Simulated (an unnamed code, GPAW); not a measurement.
## A Ru chain with an Au atom bridging one bond: transmission at several levels

Wanted: the zero-bias transmission of a Ru chain with an Au atom bridging one bond on a ladder of levels, with run times.

Main program and level: GPAW 26.7.0 and the unnamed code; unnamed-code plane waves; Landauer transmission by layers, zero bias, in the first sound run; inputs show where later runs differ.

### Step 1. Starting point

The cell holds 15 atoms: 14 Ru and 1 Au. Cell: a = 9.000 Å, b = 9.000 Å, c = 31.700 Å, α = 90.0°, β = 90.0°, γ = 90.0°. Regions: left lead, 7 atoms (7 Ru); channel, 1 atom (1 Au); right lead, 7 atoms (7 Ru). Vacuum lies along a and b. The structure is stacked along c, and the current runs across the ab planes.

### Step 2. Plane waves, PBE

A plane-wave run comes first: its basis does not favour the atoms, so it serves as the reference for the orbital bases.

Contents of input.yaml:

```yaml
crystal:
  lattice:
    - [9.0, 0.0, 0.0]
    - [0.0, 9.0, 0.0]
    - [0.0, 0.0, 31.7]
  atoms:
    - { symbol: Ru, position: [0.5, 0.5, 0.035488959] }
    - { symbol: Ru, position: [0.5, 0.5, 0.106466877] }
    - { symbol: Ru, position: [0.5, 0.5, 0.177444795] }
    - { symbol: Ru, position: [0.5, 0.5, 0.2484227129] }
    - { symbol: Ru, position: [0.5, 0.5, 0.3194006309] }
    - { symbol: Ru, position: [0.5, 0.5, 0.3903785489] }
    - { symbol: Ru, position: [0.5, 0.5, 0.4613564669] }
    - { symbol: Au, position: [0.728590052, 0.5, 0.5] }
    - { symbol: Ru, position: [0.5, 0.5, 0.5386435331] }
    - { symbol: Ru, position: [0.5, 0.5, 0.6096214511] }
    - { symbol: Ru, position: [0.5, 0.5, 0.6805993691] }
    - { symbol: Ru, position: [0.5, 0.5, 0.7515772871] }
    - { symbol: Ru, position: [0.5, 0.5, 0.822555205] }
    - { symbol: Ru, position: [0.5, 0.5, 0.893533123] }
    - { symbol: Ru, position: [0.5, 0.5, 0.964511041] }
kpoints:
  mp_grid: { grid: [1, 1, 3] }
hamiltonian:
  xc: pbe
scf:
  occupations: { method: fermi_dirac, width: 0.1 }
output:
  transmission:
    leads: [[0, 1]]
    e_range: [-3, 3]
    de: 0.075
    kmesh: [1, 1]
    reduced_basis: true
  write_potential: true
  write_density: true
  volumetric_format: npy
  elf: true
```

The run is started by

```sh
> dft run input.yaml --threads 2 --pin off --max-ram 4096MiB --backend cpu --events-out ev --progress --plain --runs-dir out
```

Numbers of over 12 decimals in the logs are rounded to 6 here.

The log of the run:

```text
Engine: dft, aarch64-unknown-linux-gnu
Pseudopotentials: kind: paw
Pseudopotential: Ru, paw, valence charge 16, recommended cutoff 420 eV (normal), Ru.paw
Pseudopotential: Au, paw, valence charge 19, recommended cutoff 420 eV (normal), Au.paw
Functional definition: PBE
  parameter kappa = 0.804
  parameter beta = 0.066725
  exchange = pbe_x(kappa = kappa, mu = beta*pi^2/3)
  correlation = pbe_c(beta = beta)
Crystal: 15 atoms, lattice volume = 2567.700 Å³
Basis set: ecut = 420 eV, 50117 PW (Γ)
Bands: 146, of which v1, the nominal top of the filled ones, is band 122 counted from 1 (121 counted from 0)
Symmetry: 4 space group operations
Space group: Pmm2 (ITA 25), of the structure as read, at distance tolerance 1.4e-4 Å
k-points: 2 of 3
Non-local potential: Ru, projectors of the file, l = 0: 3, l = 1: 2, l = 2: 2, l = 3: 1
Non-local potential: Au, projectors of the file, l = 0: 3, l = 1: 2, l = 2: 2, l = 3: 1
PAW form: soft (Blöchl's): semilocal exchange-correlation on the pseudo side does not see the compensation charge
PAW one-centre angular grid: Ru, 590 points (default); XC on 64 Gauss nodes
PAW one-centre angular grid: Au, 590 points (default); XC on 64 Gauss nodes
Initial density: superposition of atomic densities (neutral atoms: chi_scale 0, normalization atom), corrected by the library's trained network
Initial wavefunctions: pseudopotential atomic-orbital guess
Functional: x = pbe(κ = 0.804, μ = 0.219515), c = pbe(β = 0.066725)
SCF iter   1: F=—  HF=-95393.297669 eV  |F-HF|=—  |Δ(HF+E_count)|=         —  Δρ=8.13e-3  dr2=7.79e0  ethr=1.77e-3  ⟨swp⟩=6.0  Hψ=1050  notcnv=0
preconditioner: auto → LDOS  [metal: Δε(μ)=0.007 eV  Ē_g=2.889 eV  σ=0.100 eV  W_gap=0.02  n_scr=270 (ndim 8)  ℏωp=8.1 eV  f_vac=0.737  D(μ)=47.81/eV (n_scr^D=270)  β→1.0]
SCF iter   2: F=—  HF=-95393.306102 eV  |F-HF|=—  |Δ(HF+E_count)|=   8.43e-3  Δρ=4.97e-3  dr2=5.04e-1  ethr=1.77e-3  ⟨swp⟩=2.5  Hψ=359  notcnv=0
SCF iter   3: F=—  HF=-95393.257195 eV  |F-HF|=—  |Δ(HF+E_count)|=   4.89e-2  Δρ=1.53e-3  dr2=4.49e-2  ethr=2.07e-4  ⟨swp⟩=2.0  Hψ=458  notcnv=0
SCF iter   4: F=—  HF=-95393.252236 eV  |F-HF|=—  |Δ(HF+E_count)|=   4.96e-3  Δρ=2.82e-4  dr2=4.31e-3  ethr=1.85e-5  ⟨swp⟩=2.5  Hψ=483  notcnv=0
SCF iter   5: F=—  HF=-95393.253300 eV  |F-HF|=—  |Δ(HF+E_count)|=   1.06e-3  Δρ=1.99e-4  dr2=1.84e-3  ethr=1.77e-6  ⟨swp⟩=2.0  Hψ=413  notcnv=0
SCF iter   6: F=—  HF=-95393.253209 eV  |F-HF|=—  |Δ(HF+E_count)|=   9.16e-5  Δρ=4.95e-5  dr2=1.25e-4  ethr=7.57e-7  ⟨swp⟩=2.0  Hψ=384  notcnv=0
SCF iter   7: F=—  HF=-95393.253281 eV  |F-HF|=—  |Δ(HF+E_count)|=   7.20e-5  Δρ=2.59e-5  dr2=3.00e-5  ethr=5.15e-8  ⟨swp⟩=2.5  Hψ=526  notcnv=0
SCF iter   8: F=—  HF=-95393.254719 eV  |F-HF|=—  |Δ(HF+E_count)|=   1.44e-3  Δρ=9.38e-6  dr2=4.55e-6  ethr=1.24e-8  ⟨swp⟩=2.0  Hψ=507  notcnv=0
SCF iter   9: F=—  HF=-95393.254718 eV  |F-HF|=—  |Δ(HF+E_count)|=   2.68e-7  Δρ=3.57e-6  dr2=4.74e-7  ethr=1.87e-9  ⟨swp⟩=2.0  Hψ=487  notcnv=0
SCF iter  10: F=—  HF=-95393.254719 eV  |F-HF|=—  |Δ(HF+E_count)|=   5.31e-7  Δρ=1.44e-6  dr2=1.07e-7  ethr=4.12e-11  ⟨swp⟩=5.0  Hψ=757  notcnv=0
SCF iter  11: F=-95393.254719 eV  HF=-95393.254719 eV  |F-HF|=4.23e-9  |Δ(HF+E_count)|=   3.97e-8  Δρ=5.55e-7  dr2=1.38e-8  ethr=4.12e-11  ⟨swp⟩=2.0  Hψ=505  notcnv=0
SCF 1 converged in 11 iterations: F = -95393.254719 eV  dr2 = 1.38e-8
  greatest PAW one-centre occupation: 1.000 electrons in one spin orbital (limit 2), on the Au atom at site 7 (counted from 0), in its partial waves of l = 0
transmission: 7 of 62 steps passed
transmission: 13 of 62 steps passed
[...]
transmission: 62 of 62 steps passed
WARN: The input density's exchange-correlation potential varies sharply where the density is thin. Do not read a vacuum level from v_tot or v_xc, or from such a field of the output density. On a cell that repeats whose density bears no net charge and no dipole along the vacuum's axis use v_es (v_loc + v_h of the components); under efield.dipole_correction with no amplitude use v_es + v_field, which holds any external [...]
SCF converged after 11 iterations
the last check of whether an eigenvalue changes by more than its tolerance under the output density was not made (no_room)
Free energy (F): -95393.254719 eV
Harris-Foulkes:  -95393.254719 eV  (|F-HF|=4.23e-9)
Internal energy: -95391.694877 eV  (E = F + TS)
E sigma→0 (E₀):  -95392.474798 eV
Entropy (-TS):   -1.559842 eV (-103.989 meV/atom)
Fermi energy:    -2.723286 eV
--- Per-component energies (eV) ---
  E_band       = -7015.936655
  E_kinetic    = 7814.305604
  E_local      = -80852.326248  (includes V_loc(G=0)·N_el)
  E_nonlocal   = 4951.637014
  E_hartree    = 34064.890580
  E_xc         = -2837.752201
  E_vxc        = -3542.159707  (∫ρ·V_xc dr)
  E_paw        = -58189.771727  (= ΣΔE_a)
  E_vpaw       = -3517.177827  (= ΣTr[D̂ρ^β])
  E_aug_tail   = -0.001002  (compensation charges beyond the density's cutoff)
  E_ewald      = -342.676898
  E_smearing   = -1.559842  (= −TS)
  E_closure    = -0.000000  (closes the sum)
  Σ components = -95393.254719   (vs F -95393.254719, Δ=0.00e0)
--- Band table (eV) ---
  k-point 0: bands = [... 118 lower, -2.8191, -2.8048, -2.7078, -2.6442, -2.6341, -2.5954, -2.5954, -2.5930, ... 20 higher]
  k-point 1: bands = [... 118 lower, -2.9250, -2.8160, -2.7475, -2.7371, -2.6689, -2.6619, -2.5644, -2.5505, ... 20 higher]
--- Transmission ---
  basis      : 717 plane waves across, 62 finite elements along
  points     : 1, standing for a mesh of 1 x 1
  energies   : 81 from -3.000000 to 3.000000 eV about the Fermi level, 0.075000 eV apart; the leads are filled to 0.000000 eV, and channels, transmission and decay are at -0.000000 eV
  crystal 0  : Ru1, at the sites [0, 1], period 2.2500 Å, over 31.50 Å; its Hamiltonian steps by up to 1.7 meV
    offset         : up to 0.0000 Å between an atom of the period and one for which it stands
    channels       : 6.000000e0 a spin
    conductance    : none, the energies end too early or step too widely for 300 K: set another output.transmission.e_range or a lower de, or, where they end at an eighth of basis.ecutwfc, a higher one
  junction   : crystal 0 to crystal 0, 0.70 to 30.15 Å
    transmission   : 4.629493e0 a spin
    conductance    : none, the energies end too early or step too widely for 300 K: set another output.transmission.e_range or a lower de, or, where they end at an eighth of basis.ecutwfc, a higher one
```

Run time: 59 min. Hardware: 2 threads of Arm Neoverse V2, shared host; peak memory 3.1 GiB.

In the SCF lines HF is the Harris–Foulkes energy and dr2 the Hartree energy of the density residual, in eV; the loop may stop once dr2 is under the threshold and the program's other checks hold. Hψ counts applications of the Hamiltonian.

Numbers from this step:

```
free energy                                             : -95393.2547 eV
smearing term TS                                        : 1.560 eV
symmetry operations                                     : 4
lead level                                              : 0 eV from the Fermi level
transmission at the Fermi level (one spin)              : 4.629
open channels of the lead at the Fermi level (one spin) : 6
step of the potential along the lead                    : 1.7 meV
offset of the lead                                      : 0 Å
```

One spin. Table of transmission, zone mean by energy, zero at the Fermi level:

energy (eV), transmission, zone mean and a bar from the least value:
```
    -3.00       1.18 ##
    -2.77       1.28 ##
    -2.55       1.42 ###
    -2.40       1.44 ####
    -2.17       1.51 ####
    -1.95       1.60 #####
    -1.73       1.71 ######
    -1.57       1.80 #######
    -1.35       2.00 ########
    -1.12       2.82 ###############
    -0.90       3.41 ####################
    -0.75       3.75 ######################
    -0.53       4.21 ##########################
    -0.30       4.59 #############################
    -0.15       4.67 ##############################
    -0.07       4.67 ##############################
     0.00       4.63 ##############################
     0.07       4.55 #############################
     0.30       3.00 ################
     0.53       2.92 ################
     0.75       2.81 ###############
     0.90       2.72 ##############
     1.12       2.60 #############
     1.35       2.49 ############
     1.57       2.36 ###########
     1.73       2.08 #########
     1.95       2.16 ##########
     2.17       2.08 #########
     2.40       1.00 
     2.55       1.00 
     2.77       1.65 #####
     3.00       1.99 ########
```

One spin. The open channels, zone mean by energy, zero at the Fermi level:

```csv
energy (eV),"open channels, zone mean"
-3.00,3
-2.77,3
-2.55,3
-2.40,3
-2.17,3
-1.95,3
-1.73,3
-1.57,3
-1.35,3
-1.12,6
-0.90,6
-0.75,6
-0.53,6
-0.30,6
-0.07,6
0.00,6
0.07,6
0.30,4
0.53,4
0.75,4
0.90,4
1.12,4
1.35,4
1.57,4
1.73,4
1.95,3
2.17,3
2.40,1
2.55,1
2.77,3
3.00,3
```

Crystal 0, spin -, k parallel (0, 0); distinct values, listed up to 1.5 1/Å. The Im kz of the slowest decaying states by energy, zero at the Fermi level:

```csv
energy (eV),decay 1 (Å⁻¹),decay 2 (Å⁻¹),decay 3 (Å⁻¹),decay 4 (Å⁻¹)
-3.000,0.744,0.912,0.912,1.36
-2.475,0.629,0.774,0.775,1.31
-2.025,0.510,0.621,0.621,1.26
-1.500,0.318,0.330,0.331,1.21
-0.975,1.15,1.15,1.22,1.33
-0.525,1.10,1.10,1.17,1.28
0.000,1.03,1.03,1.11,1.22
0.525,0.355,0.355,0.966,0.966
0.975,0.528,0.528,0.905,0.905
1.500,0.649,0.830,0.830,0.912
2.025,0.192,0.732,0.732,0.751
2.475,0.0467,0.0469,0.296,0.682
3.000,0.371,0.606,0.606,0.657
```

Crystal 0, spin -, k parallel (0, 0). Re kz of states that move upwards against energy, zero at the Fermi level:

```csv
energy (eV),channel 1 (Å⁻¹),channel 2 (Å⁻¹),channel 3 (Å⁻¹),channel 4 (Å⁻¹),channel 5 (Å⁻¹),channel 6 (Å⁻¹)
-3.00,-0.975,-0.974,0.515,-,-,-
-2.77,-0.919,-0.919,0.541,-,-,-
-2.55,-0.869,-0.869,0.567,-,-,-
-2.25,-0.807,-0.807,0.600,-,-,-
-2.02,-0.764,-0.764,0.625,-,-,-
-1.80,-0.723,-0.722,0.650,-,-,-
-1.57,-0.683,-0.683,0.675,-,-,-
-1.35,-0.645,-0.644,0.701,-,-,-
-1.05,-0.595,-0.595,0.185,0.403,0.404,0.736
-0.82,-0.559,-0.558,0.318,0.562,0.563,0.763
-0.60,-0.523,-0.523,0.409,0.700,0.700,0.791
-0.38,-0.487,-0.487,0.481,0.822,0.831,0.831
-0.15,-0.452,-0.452,0.542,0.854,0.969,0.969
0.00,-0.429,-0.429,0.578,0.877,1.08,1.08
0.15,-0.406,-0.405,0.611,0.901,1.22,1.22
0.38,-0.370,-0.370,0.655,0.940,-,-
0.60,-0.335,-0.334,0.694,0.983,-,-
0.82,-0.299,-0.298,0.730,1.03,-,-
1.05,-0.262,-0.262,0.761,1.08,-,-
1.35,-0.211,-0.211,0.800,1.16,-,-
1.57,-0.171,-0.171,0.827,1.25,-,-
1.80,-0.129,-0.129,0.852,-,-,-
2.02,-0.0834,-0.0829,0.876,-,-,-
2.25,-0.0211,-0.0197,0.899,-,-,-
2.55,0.929,-,-,-,-,-
2.77,0.0419,0.0423,0.951,-,-,-
3.00,0.107,0.108,0.973,-,-,-
```

The electrostatic potential energy of an electron (with the applied field's), less the Fermi level, planar mean oscillates, so the rows of the table below give means over windows of 2.2 Å about each position, cut where the curve ends. Its maxima inside the range that stand out by 2 % of the span (Å: eV): 2.2: 4.61, 4.5: 4.61, 6.8: 4.61, 9.0: 4.57, 11.3: 4.57, 13.5: 4.44, 16.1: 2.54, 18.2: 4.44, 20.4: 4.57, 22.7: 4.57, 24.9: 4.61, 27.2: 4.61, 29.5: 4.61. Its minima: 1.2: 2.46, 3.4: 2.45, 5.6: 2.46, 7.9: 2.44, 10.1: 2.41, 12.3: 2.37, 14.7: 2.00, 17.0: 2.00, 19.4: 2.37, 21.6: 2.41, 23.8: 2.44, 26.1: 2.46, 28.3: 2.45, 30.5: 2.46.

Electrostatic potential energy of an electron (with the applied field's), less the Fermi level, planar mean against z; means over each step:

```csv
z (Å),"electrostatic potential energy of an electron (with the applied field's), less the Fermi level, planar mean (eV)"
1.10,3.57
3.30,3.57
5.50,3.57
7.70,3.55
9.90,3.54
12.10,3.50
14.30,3.08
16.50,2.42
18.70,3.46
20.90,3.56
23.10,3.57
25.30,3.60
27.50,3.61
29.70,3.61
```

The valence density, planar mean oscillates, so the rows of the table below give means over windows of 2.2 Å about each position, cut where the curve ends. Its first 14 maxima inside the range that stand out by 2 % of the span (Å: e/Å³): 1.2: 0.174, 3.4: 0.175, 5.6: 0.174, 7.9: 0.174, 10.1: 0.175, 12.3: 0.175, 14.7: 0.184, 15.8: 0.231, 17.0: 0.184, 19.4: 0.175, 21.6: 0.175, 23.8: 0.174, 26.1: 0.174, 28.3: 0.175. Its minima: 2.2: 0.0258, 4.5: 0.0259, 6.8: 0.0257, 9.0: 0.0257, 11.3: 0.0261, 13.5: 0.0260, 15.1: 0.140, 16.6: 0.140, 18.2: 0.0260, 20.4: 0.0261, 22.7: 0.0257, 24.9: 0.0257, 27.2: 0.0259, 29.5: 0.0258.

Valence density, planar mean against z; means over each step:

z (Å), valence density, planar mean (e/Å³) and a bar from the least value:
```
     1.10      0.089 #
     3.30      0.089 #
     5.50      0.089 #
     7.70      0.089 #
     9.90      0.089 #
    12.10      0.089 #
    14.30      0.106 #######
    16.50      0.172 ##############################
    18.70      0.088 #
    20.90      0.088 
    23.10      0.087 
    25.30      0.087 
    27.50      0.087 
    29.70      0.086
```

ELF in the ca plane at fractional y = 0.500, with atoms of Ru and Au within 0.2 Å of it. It is the smooth field of the valence electrons, not physical close to the nuclei.

Values, 13 rows by 16 columns, each cell a mean:
```
0.00 0.00 0.00 0.00 0.00 0.00 0.01 0.03 0.06 0.05 0.02 0.00 0.00 0.00 0.00 0.00
0.02 0.02 0.02 0.02 0.02 0.01 0.02 0.09 0.20 0.15 0.06 0.01 0.01 0.02 0.02 0.02
0.07 0.07 0.07 0.07 0.08 0.05 0.06 0.22 0.48 0.37 0.15 0.04 0.07 0.08 0.07 0.07
0.16 0.17 0.16 0.16 0.21 0.15 0.14 0.31 0.63 0.49 0.22 0.13 0.17 0.20 0.14 0.18
0.23 0.24 0.23 0.22 0.27 0.22 0.25 0.26 0.41 0.35 0.24 0.22 0.24 0.27 0.21 0.26
0.52 0.40 0.44 0.48 0.37 0.54 0.32 0.54 0.31 0.41 0.47 0.37 0.54 0.32 0.56 0.33
0.52 0.47 0.50 0.51 0.44 0.53 0.39 0.53 0.40 0.51 0.51 0.45 0.53 0.39 0.53 0.41
0.43 0.34 0.37 0.40 0.32 0.46 0.28 0.43 0.32 0.39 0.33 0.35 0.44 0.30 0.46 0.30
0.20 0.24 0.22 0.22 0.27 0.24 0.22 0.09 0.22 0.16 0.09 0.28 0.22 0.29 0.19 0.26
0.14 0.15 0.14 0.15 0.18 0.18 0.13 0.04 0.10 0.07 0.05 0.18 0.17 0.18 0.13 0.15
0.05 0.05 0.05 0.05 0.07 0.08 0.04 0.02 0.03 0.02 0.02 0.06 0.08 0.06 0.05 0.05
0.01 0.01 0.01 0.01 0.02 0.01 0.00 0.00 0.00 0.00 0.00 0.01 0.02 0.01 0.01 0.01
0.00 0.00 0.00 0.00 0.00 0.00 0.00 0.00 0.01 0.01 0.00 0.00 0.00 0.00 0.00 0.00
```
Columns run along c (16.0 Å, from fractional 0.23 to 0.73 of the cell), rows up along a (9.0 Å). Atoms in or near the plane, at fractional coordinates: Ru at (0.25, 0.50), Ru at (0.32, 0.50), Ru at (0.39, 0.50), Ru at (0.46, 0.50), Au at (0.50, 0.73), Ru at (0.54, 0.50), Ru at (0.61, 0.50), Ru at (0.68, 0.50).

Electrostatic potential energy in the ca plane at fractional y = 0.500, with atoms of Ru and Au within 0.2 Å of it. With pseudopotentials it is smooth inside the atoms' cores, unlike the true potential.

Ten even steps from '0' (-90 eV) to '9' (2 eV), each cell a mean:
```
99999999999999999999999999999999999999999999
99999999999999999999999999999999999999999999
99999999999999999999999999999999999999999999
99999999999999999999998888999999999999999999
99999999999999999999997556899999999999999999
99999999999999999999985444799999999999999999
99999999999999999999984444699999999999999999
99999999999999999999985445799999999999999999
99999999999999999999988767899999999999999999
86679987678987678997668888767899767899866899
51137862126873126873115886212687311588411488
20016840005850004861003785000476100377100277
30026850015861005862004886100586200477200378
74468875358985347886347898535788634788644688
98889998889998889998889999888999888999988999
99999999999999999999999999999999999999999999
99999999999999999999999999999999999999999999
99999999999999999999999999999999999999999999
99999999999999999999999999999999999999999999
99999999999999999999999999999999999999999999
99999999999999999999999999999999999999999999
99999999999999999999999999999999999999999999
99999999999999999999999999999999999999999999
99999999999999999999999999999999999999999999
```
Columns run along c (16.0 Å, from fractional 0.23 to 0.73 of the cell; values clipped at the 3rd and 97th percentile), rows up along a (9.0 Å). Atoms in or near the plane, at fractional coordinates: Ru at (0.25, 0.50), Ru at (0.32, 0.50), Ru at (0.39, 0.50), Ru at (0.46, 0.50), Au at (0.50, 0.73), Ru at (0.54, 0.50), Ru at (0.61, 0.50), Ru at (0.68, 0.50).

Valence density in the ca plane at fractional y = 0.500, with atoms of Ru and Au within 0.2 Å of it. It is the smooth field of the valence electrons, not physical close to the nuclei.

Values in units of 1e0 e/Å³, 13 rows by 16 columns, each cell a mean:
```
0.0 0.0 0.0 0.0 0.0 0.0 0.0 0.0 0.0 0.0 0.0 0.0 0.0 0.0 0.0 0.0
0.0 0.0 0.0 0.0 0.0 0.0 0.0 0.0 0.2 0.1 0.0 0.0 0.0 0.0 0.0 0.0
0.0 0.0 0.0 0.0 0.0 0.0 0.0 0.2 3.9 1.8 0.0 0.0 0.0 0.0 0.0 0.0
0.0 0.0 0.0 0.0 0.0 0.0 0.0 0.4 8.9 4.2 0.1 0.0 0.0 0.0 0.0 0.0
0.2 0.2 0.2 0.2 0.2 0.2 0.1 0.4 2.4 1.3 0.3 0.1 0.2 0.1 0.2 0.1
3.4 1.7 2.3 2.9 1.3 3.8 0.8 4.0 1.0 2.5 2.7 1.4 3.7 0.8 4.1 0.9
6.9 3.6 4.8 5.8 2.7 7.6 1.6 8.1 1.9 5.0 5.5 2.9 7.5 1.6 8.1 1.9
1.8 0.9 1.3 1.5 0.7 2.0 0.5 2.1 0.5 1.3 1.4 0.8 2.0 0.5 2.1 0.5
0.1 0.1 0.1 0.1 0.1 0.1 0.1 0.1 0.1 0.1 0.1 0.1 0.1 0.1 0.1 0.1
0.0 0.0 0.0 0.0 0.0 0.0 0.0 0.0 0.0 0.0 0.0 0.0 0.0 0.0 0.0 0.0
0.0 0.0 0.0 0.0 0.0 0.0 0.0 0.0 0.0 0.0 0.0 0.0 0.0 0.0 0.0 0.0
0.0 0.0 0.0 0.0 0.0 0.0 0.0 0.0 0.0 0.0 0.0 0.0 0.0 0.0 0.0 0.0
0.0 0.0 0.0 0.0 0.0 0.0 0.0 0.0 0.0 0.0 0.0 0.0 0.0 0.0 0.0 0.0
```
Columns run along c (16.0 Å, from fractional 0.23 to 0.73 of the cell), rows up along a (9.0 Å). Atoms in or near the plane, at fractional coordinates: Ru at (0.25, 0.50), Ru at (0.32, 0.50), Ru at (0.39, 0.50), Ru at (0.46, 0.50), Au at (0.50, 0.73), Ru at (0.54, 0.50), Ru at (0.61, 0.50), Ru at (0.68, 0.50).

T at the Fermi level is 4.63 of 6 open channels a spin, without spin-orbit coupling, which is large for these atoms.

(Continued in part 2 of 3.)

[Logs are printed without paths, hosts, clocks, repeated set-up lines and the standing remarks that a program may print on its own settings, such as how far it seeks lower states.]

[Hosts, paths, dates, database ids (printed as entryN), source tags and the programs' standing remarks are cut or masked in the printed files.]
